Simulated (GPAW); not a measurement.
# A 7-layer slab of Zr(0001): simulated STM images

Wanted: filled- and empty-state images of a 7-layer slab of Zr(0001), with its work function.

Calculated with GPAW 26.7.0; GPAW, PAW setups; slab in vacuum, relaxation, in the first sound run; inputs show where later runs differ.

## 1. Starting point

The cell holds 7 atoms: 7 Zr. Its edges and angles: a = 3.230 Å, b = 3.230 Å, c = 33.436 Å, α = 90.0°, β = 90.0°, γ = 60.0°. Vacuum lies along c.

As a file:

```cif
data_structure
_symmetry_space_group_name_H-M 'P 1'
_symmetry_Int_Tables_number 1
_cell_length_a 3.2300
_cell_length_b 3.2300
_cell_length_c 33.4362
_cell_angle_alpha 90.000
_cell_angle_beta 90.000
_cell_angle_gamma 60.000
_cell_volume 302.10
loop_
_atom_site_label
_atom_site_type_symbol
_atom_site_fract_x
_atom_site_fract_y
_atom_site_fract_z
_atom_site_occupancy
Zr1 Zr 0.00000 0.00000 0.26917 1
Zr2 Zr 0.66667 0.66667 0.34611 1
Zr3 Zr 0.00000 0.00000 0.42306 1
Zr4 Zr 0.66667 0.66667 0.50000 1
Zr5 Zr 0.00000 0.00000 0.57694 1
Zr6 Zr 0.66667 0.66667 0.65389 1
Zr7 Zr 0.00000 0.00000 0.73083 1
```

## 2. Relaxing the atoms

The atoms are relaxed first, since the surface dipole, and with it the work function, follows the positions of the outer layers. The lowest 3 atoms are held at bulk positions and keep their forces.

Input file run.py:

```python
import json
import numpy as np
from ase import Atoms
from ase.constraints import FixAtoms
from ase.optimize import BFGS
from gpaw import GPAW, PW

slab = Atoms(
    ['Zr', 'Zr', 'Zr', 'Zr', 'Zr', 'Zr', 'Zr'],
    positions=[
        [0.00000, 0.00000, 9.00000],
        [3.23000, 1.86484, 11.57269],
        [0.00000, 0.00000, 14.14539],
        [3.23000, 1.86484, 16.71809],
        [0.00000, 0.00000, 19.29078],
        [3.23000, 1.86484, 21.86348],
        [0.00000, 0.00000, 24.43617]],
    cell=[[3.23, 0.0, 0.0], [1.615, 2.79726, 0.0], [0.0, 0.0, 33.43617]],
    pbc=[True, True, False])

slab.calc = GPAW(mode=PW(400), xc='PBE', kpts={'size': (11, 11, 1), 'gamma': True},
                 occupations={'name': 'fermi-dirac', 'width': 0.1}, nbands='160%',
                 convergence={'density': 1e-05}, maxiter=200,
                 poissonsolver={'dipolelayer': 'xy'},
                 symmetry={'tolerance': 1e-3, 'extra_ids': [1, 1, 1, 0, 0, 0, 0]}, txt='slab.txt')
result = {}
slab.set_constraint(FixAtoms([0, 1, 2]))
path = []
opt = BFGS(slab, maxstep=0.2)
opt.attach(lambda: path.append((slab.get_potential_energy(), slab.positions.tolist(), slab.get_forces().tolist())))
result['relaxed'] = bool(opt.run(fmax=0.03, steps=40))
result['path'] = path
energy = slab.get_potential_energy()
fermi = slab.calc.get_fermi_level()
v = slab.calc.get_electrostatic_potential().mean((0, 1)) - fermi
n = slab.calc.get_pseudo_density().mean((0, 1))
L = slab.cell[2, 2]
z = np.arange(len(v)) * L / len(v)
low, high = slab.positions[:, 2].min(), slab.positions[:, 2].max()
below, above = np.interp([low - 6.8, high + 6.8], z, v)
slopes = [np.interp(x, z, np.gradient(v, z)) for x in (low - 6.8, high + 6.8)]
eps = np.array([[slab.calc.get_eigenvalues(k, s) for k in range(len(slab.calc.get_ibz_k_points()))]
                for s in range(slab.calc.get_number_of_spins())]) - fermi
top, bottom = eps[eps < 0].max(), eps[eps > 0].min()
dipole = slab.get_dipole_moment()[2]
print(f'energy {energy:.4f} eV, Fermi level {fermi:.4f} eV, dipole {dipole:.5f} e A')
print(f'potential 6.8 A off the faces, from the Fermi level: lower {below:.4f} eV, upper {above:.4f} eV')
print(f'slope of the potential there: lower {slopes[0]:.5f}, upper {slopes[1]:.5f} eV/A')
print(f'nearest levels on the mesh: {top:.4f} and {bottom:.4f} eV')
print('magnetic moment', round(slab.get_magnetic_moment(), 3))
result.update(energy=energy, fermi=fermi, dipole=dipole, below=below, above=above, slopes=slopes, edges=[top, bottom],
              z=z.tolist(), v=v.tolist(), n=n.tolist(), positions=slab.positions.tolist(),
              forces=slab.get_forces(apply_constraint=False).tolist(), moments=slab.get_magnetic_moments().tolist())
json.dump(result, open('result.json', 'w'))
```

The run is started by

```bash
OMP_NUM_THREADS=1 OPENBLAS_NUM_THREADS=1 python run.py
```

Output:

```text
Step          Energy          fmax
BFGS:    0      -49.674144        0.574440
BFGS:    1      -49.681533        0.523897
BFGS:    2      -49.709093        0.280579
BFGS:    3      -49.714335        0.074099
BFGS:    4      -49.714737        0.070901
BFGS:    5      -49.714867        0.067384
BFGS:    6      -49.715196        0.045591
BFGS:    7      -49.715452        0.032199
BFGS:    8      -49.715597        0.025256
energy -49.5614 eV, Fermi level 3.2209 eV, dipole 0.00160 e A
potential 6.8 A off the faces, from the Fermi level: lower 4.1997 eV, upper 4.1681 eV
slope of the potential there: lower -0.00015, upper 0.00015 eV/A
nearest levels on the mesh: -0.0080 and 0.0031 eV
magnetic moment 0.0
```

The job ended after 21 min (1 thread of Intel Xeon 6975P-C (Granite Rapids), shared host; peak memory 0.32 GiB).

The steps of the relaxation:

```
step  energy less that of the first step (eV)  largest force (eV/Å)
   1                                   0.0000                0.5744
   2                                  -0.0083                0.5239
   3                                  -0.0472                0.2806
   4                                  -0.0489                0.0741
   5                                  -0.0500                0.0709
   6                                  -0.0503                0.0674
   7                                  -0.0509                0.0456
   8                                  -0.0512                0.0322
   9                                  -0.0511                0.0253
```

The atoms that moved most (Å):

```
atom     dx     dy      dz  length
 Zr6  0.000  0.000   0.077   0.077
 Zr7  0.000  0.000  -0.072   0.072
 Zr5  0.000  0.000   0.013   0.013
 Zr4  0.000  0.000   0.009   0.009
```

The relaxed structure:

```xyz
7
Lattice="3.2300 0.0000 0.0000 1.6150 2.7973 0.0000 0.0000 0.0000 33.4362" Properties=species:S:1:pos:R:3
Zr    0.0000    0.0000    9.0000
Zr    3.2300    1.8648   11.5727
Zr    0.0000    0.0000   14.1454
Zr    3.2300    1.8648   16.7267
Zr    0.0000    0.0000   19.3034
Zr    3.2300    1.8648   21.9403
Zr    0.0000    0.0000   24.3639
```

Numbers from this step:

```
dipole along the normal                    : 0.001605 e·Å
levels nearest the Fermi level on the mesh : -0.007988, 0.003089 eV from the Fermi level
upper work function                        : 4.168 eV
lower work function                        : 4.200 eV
```

The electrostatic potential energy of an electron (without an applied field's), less the Fermi level, planar mean oscillates, so the rows of the table below give means over windows of 2.61 Å about each position, cut where the curve ends. Its maxima inside the range that stand out by 2 % of the span (Å: eV): 10.2: -0.129, 12.9: -0.299, 15.5: -0.312, 18.0: -0.349, 20.6: 0.00710, 23.2: -1.06. Its minima: 9.0: -22.4, 11.6: -22.3, 14.1: -22.1, 16.7: -22.3, 19.3: -22.2, 21.9: -22.3, 24.3: -22.4.

Electrostatic potential energy of an electron (without an applied field's), less the Fermi level, planar mean against z; means over each step:

```
z (Å)  electrostatic potential energy of an electron (without an applied field's), less the Fermi level, planar mean (eV)
 1.30                                                                                                                4.20
 3.92                                                                                                                4.20
 6.53                                                                                                                3.39
 9.14                                                                                                               -9.32
11.75                                                                                                               -9.23
14.36                                                                                                               -9.22
16.97                                                                                                               -9.31
19.58                                                                                                               -9.17
22.19                                                                                                               -9.44
24.80                                                                                                               -8.80
27.41                                                                                                                3.92
30.02                                                                                                                4.17
32.63                                                                                                                4.17
```

The pseudo valence density, planar mean oscillates, so the rows of the table below give means over windows of 2.51 Å about each position, cut where the curve ends. Its maxima inside the range that stand out by 2 % of the span (Å: e/Å³): 9.0: 1.19, 11.5: 1.16, 14.2: 1.17, 16.7: 1.19, 19.2: 1.17, 21.9: 1.19, 24.5: 1.16. Its minima: 10.2: 0.175, 13.0: 0.176, 15.5: 0.171, 18.0: 0.172, 20.7: 0.163, 23.2: 0.203.

Table of pseudo valence density, planar mean by z; means over each step:

```
z (Å)  pseudo valence density, planar mean (e/Å³)
 3.76                                      5.3e-5
 6.27                                      0.0105
 8.79                                       0.500
11.29                                       0.524
13.80                                       0.524
16.31                                       0.522
18.82                                       0.521
21.33                                       0.514
23.84                                       0.540
26.35                                      0.0484
28.86                                      2.6e-4
31.37                                           0
```

The relaxation lowered the energy of the cell by 0.0511 eV (energies extrapolated to zero smearing; the optimiser's log prints free energies). The largest force left on a free atom is 0.025 eV/Å.

## 3. Plane waves, PBE

The work function is the vacuum plateau of the electrostatic potential less the Fermi level; a dipole layer lets the two faces have plateaus of their own.

This step: GPAW, PAW setups; slab in vacuum (GPAW 26.7.0).

Edit run.py of step 2 so:

```diff
@@ -3,4 +3,3 @@
 from ase import Atoms
-from ase.constraints import FixAtoms
-from ase.optimize import BFGS
+from ase.dft.stm import STM
 from gpaw import GPAW, PW
@@ -13,6 +12,6 @@
         [0.00000, 0.00000, 14.14539],
-        [3.23000, 1.86484, 16.71809],
-        [0.00000, 0.00000, 19.29078],
-        [3.23000, 1.86484, 21.86348],
-        [0.00000, 0.00000, 24.43617]],
+        [3.23000, 1.86484, 16.72672],
+        [0.00000, -0.00000, 19.30341],
+        [3.23000, 1.86484, 21.94031],
+        [0.00000, -0.00000, 24.36390]],
     cell=[[3.23, 0.0, 0.0], [1.615, 2.79726, 0.0], [0.0, 0.0, 33.43617]],
@@ -24,10 +23,4 @@
                  poissonsolver={'dipolelayer': 'xy'},
-                 symmetry={'tolerance': 1e-3, 'extra_ids': [1, 1, 1, 0, 0, 0, 0]}, txt='slab.txt')
+                 symmetry={'tolerance': 1e-3}, txt='slab.txt')
 result = {}
-slab.set_constraint(FixAtoms([0, 1, 2]))
-path = []
-opt = BFGS(slab, maxstep=0.2)
-opt.attach(lambda: path.append((slab.get_potential_energy(), slab.positions.tolist(), slab.get_forces().tolist())))
-result['relaxed'] = bool(opt.run(fmax=0.03, steps=40))
-result['path'] = path
 energy = slab.get_potential_energy()
@@ -53,2 +46,16 @@
               forces=slab.get_forces(apply_constraint=False).tolist(), moments=slab.get_magnetic_moments().tolist())
+
+# Images need the states of the whole zone, up to time reversal
+slab.calc = slab.calc.fixed_density(symmetry={'point_group': False}, txt='states.txt', nbands='280%',
+                                    convergence={'bands': 'CBM+2.3'})
+stm = STM(slab)
+result['stm'] = []
+for bias in [-1.5, 2.0]:
+    height = high + 3.5
+    current = stm.get_averaged_current(bias, height)
+    x, y, h = stm.scan(bias, current)
+    i, f = divmod(height / L * stm.ldos.shape[2], 1)
+    I = abs((1 - f) * stm.ldos[:, :, int(i)] + f * stm.ldos[:, :, int(i) + 1])
+    print(f'bias {bias} V: mean current at 3.5 A {current:.4e}, corrugation {np.ptp(h):.4f} A')
+    result['stm'].append(dict(bias=bias, current=current, h=(h - high).tolist(), I=I.tolist()))
 json.dump(result, open('result.json', 'w'))
```

Output:

```text
energy -49.5614 eV, Fermi level 3.2208 eV, dipole 0.00161 e A
potential 6.8 A off the faces, from the Fermi level: lower 4.1998 eV, upper 4.1680 eV
slope of the potential there: lower -0.00015, upper 0.00015 eV/A
nearest levels on the mesh: -0.0080 and 0.0031 eV
magnetic moment 0.0
bias -1.5 V: mean current at 3.5 A 3.8009e-04, corrugation 0.0470 A
bias 2.0 V: mean current at 3.5 A 8.8244e-04, corrugation 0.0271 A
```

Wall time 6.9 min (1 thread); peak memory 1.1 GiB.

Numbers from this step:

| Item | Value |
| --- | --- |
| dipole along the normal | 0.001611 e·Å |
| levels nearest the Fermi level on the mesh | -0.007972, 0.003071 eV from the Fermi level |
| corrugation -1.5 | 0.04704 Å |
| corrugation 2 | 0.02712 Å |

The electrostatic potential energy of an electron (without an applied field's), less the Fermi level, planar mean oscillates, so the rows of the table below give means over windows of 2.61 Å about each position, cut where the curve ends. Its maxima inside the range that stand out by 2 % of the span (Å: eV): 10.2: -0.129, 12.9: -0.299, 15.5: -0.312, 18.0: -0.349, 20.6: 0.00701, 23.2: -1.06. Its minima: 9.0: -22.4, 11.6: -22.3, 14.1: -22.1, 16.7: -22.3, 19.3: -22.2, 21.9: -22.3, 24.3: -22.4.

Electrostatic potential energy of an electron (without an applied field's), less the Fermi level, planar mean against z; means over each step:

(Unchanged from step 2.)

The pseudo valence density, planar mean oscillates, so the rows of the table below give means over windows of 2.51 Å about each position, cut where the curve ends. Its maxima inside the range that stand out by 2 % of the span (Å: e/Å³): 9.0: 1.19, 11.5: 1.16, 14.2: 1.17, 16.7: 1.19, 19.2: 1.17, 21.9: 1.19, 24.5: 1.16. Its minima: 10.2: 0.175, 13.0: 0.176, 15.5: 0.171, 18.0: 0.172, 20.7: 0.163, 23.2: 0.203.

Table of pseudo valence density, planar mean by z; means over each step:

z (Å), pseudo valence density, planar mean (e/Å³) and a bar:
```
     3.76       0.00 
     6.27       0.01 #
     8.79       0.50 ############################
    11.29       0.52 #############################
    13.80       0.52 #############################
    16.31       0.52 #############################
    18.82       0.52 #############################
    21.33       0.51 #############################
    23.84       0.54 ##############################
    26.35       0.05 ###
    28.86       0.00 
    31.37       0.00
```

Tip height over the top atom over a1 and a2. Sample bias -1.5 V, constant current at the mean current 3.5 Å over the top atom.

Ten even steps from '0' (3.473 Å) to '9' (3.521 Å):
```
000134667664310
111123566665321
222233456665433
433344556666554
555555666666666
666666666666666
777777777666667
778888877665566
678999987665456
567899987654334
456789987654323
235678987653211
123567887653210
012356777653210
001245677654210
```
Columns: a1 from 0 to 0.933; rows upwards: a2 from 0 to 0.933.

(Continued in part 2 of 2.)

[Logs are printed without paths, hosts, clocks, repeated set-up lines and the standing remarks that a program may print on its own settings, such as how far it seeks lower states.]

[Hosts, paths, dates, database ids (printed as entryN), source tags and the programs' standing remarks are cut or masked in the printed files.]
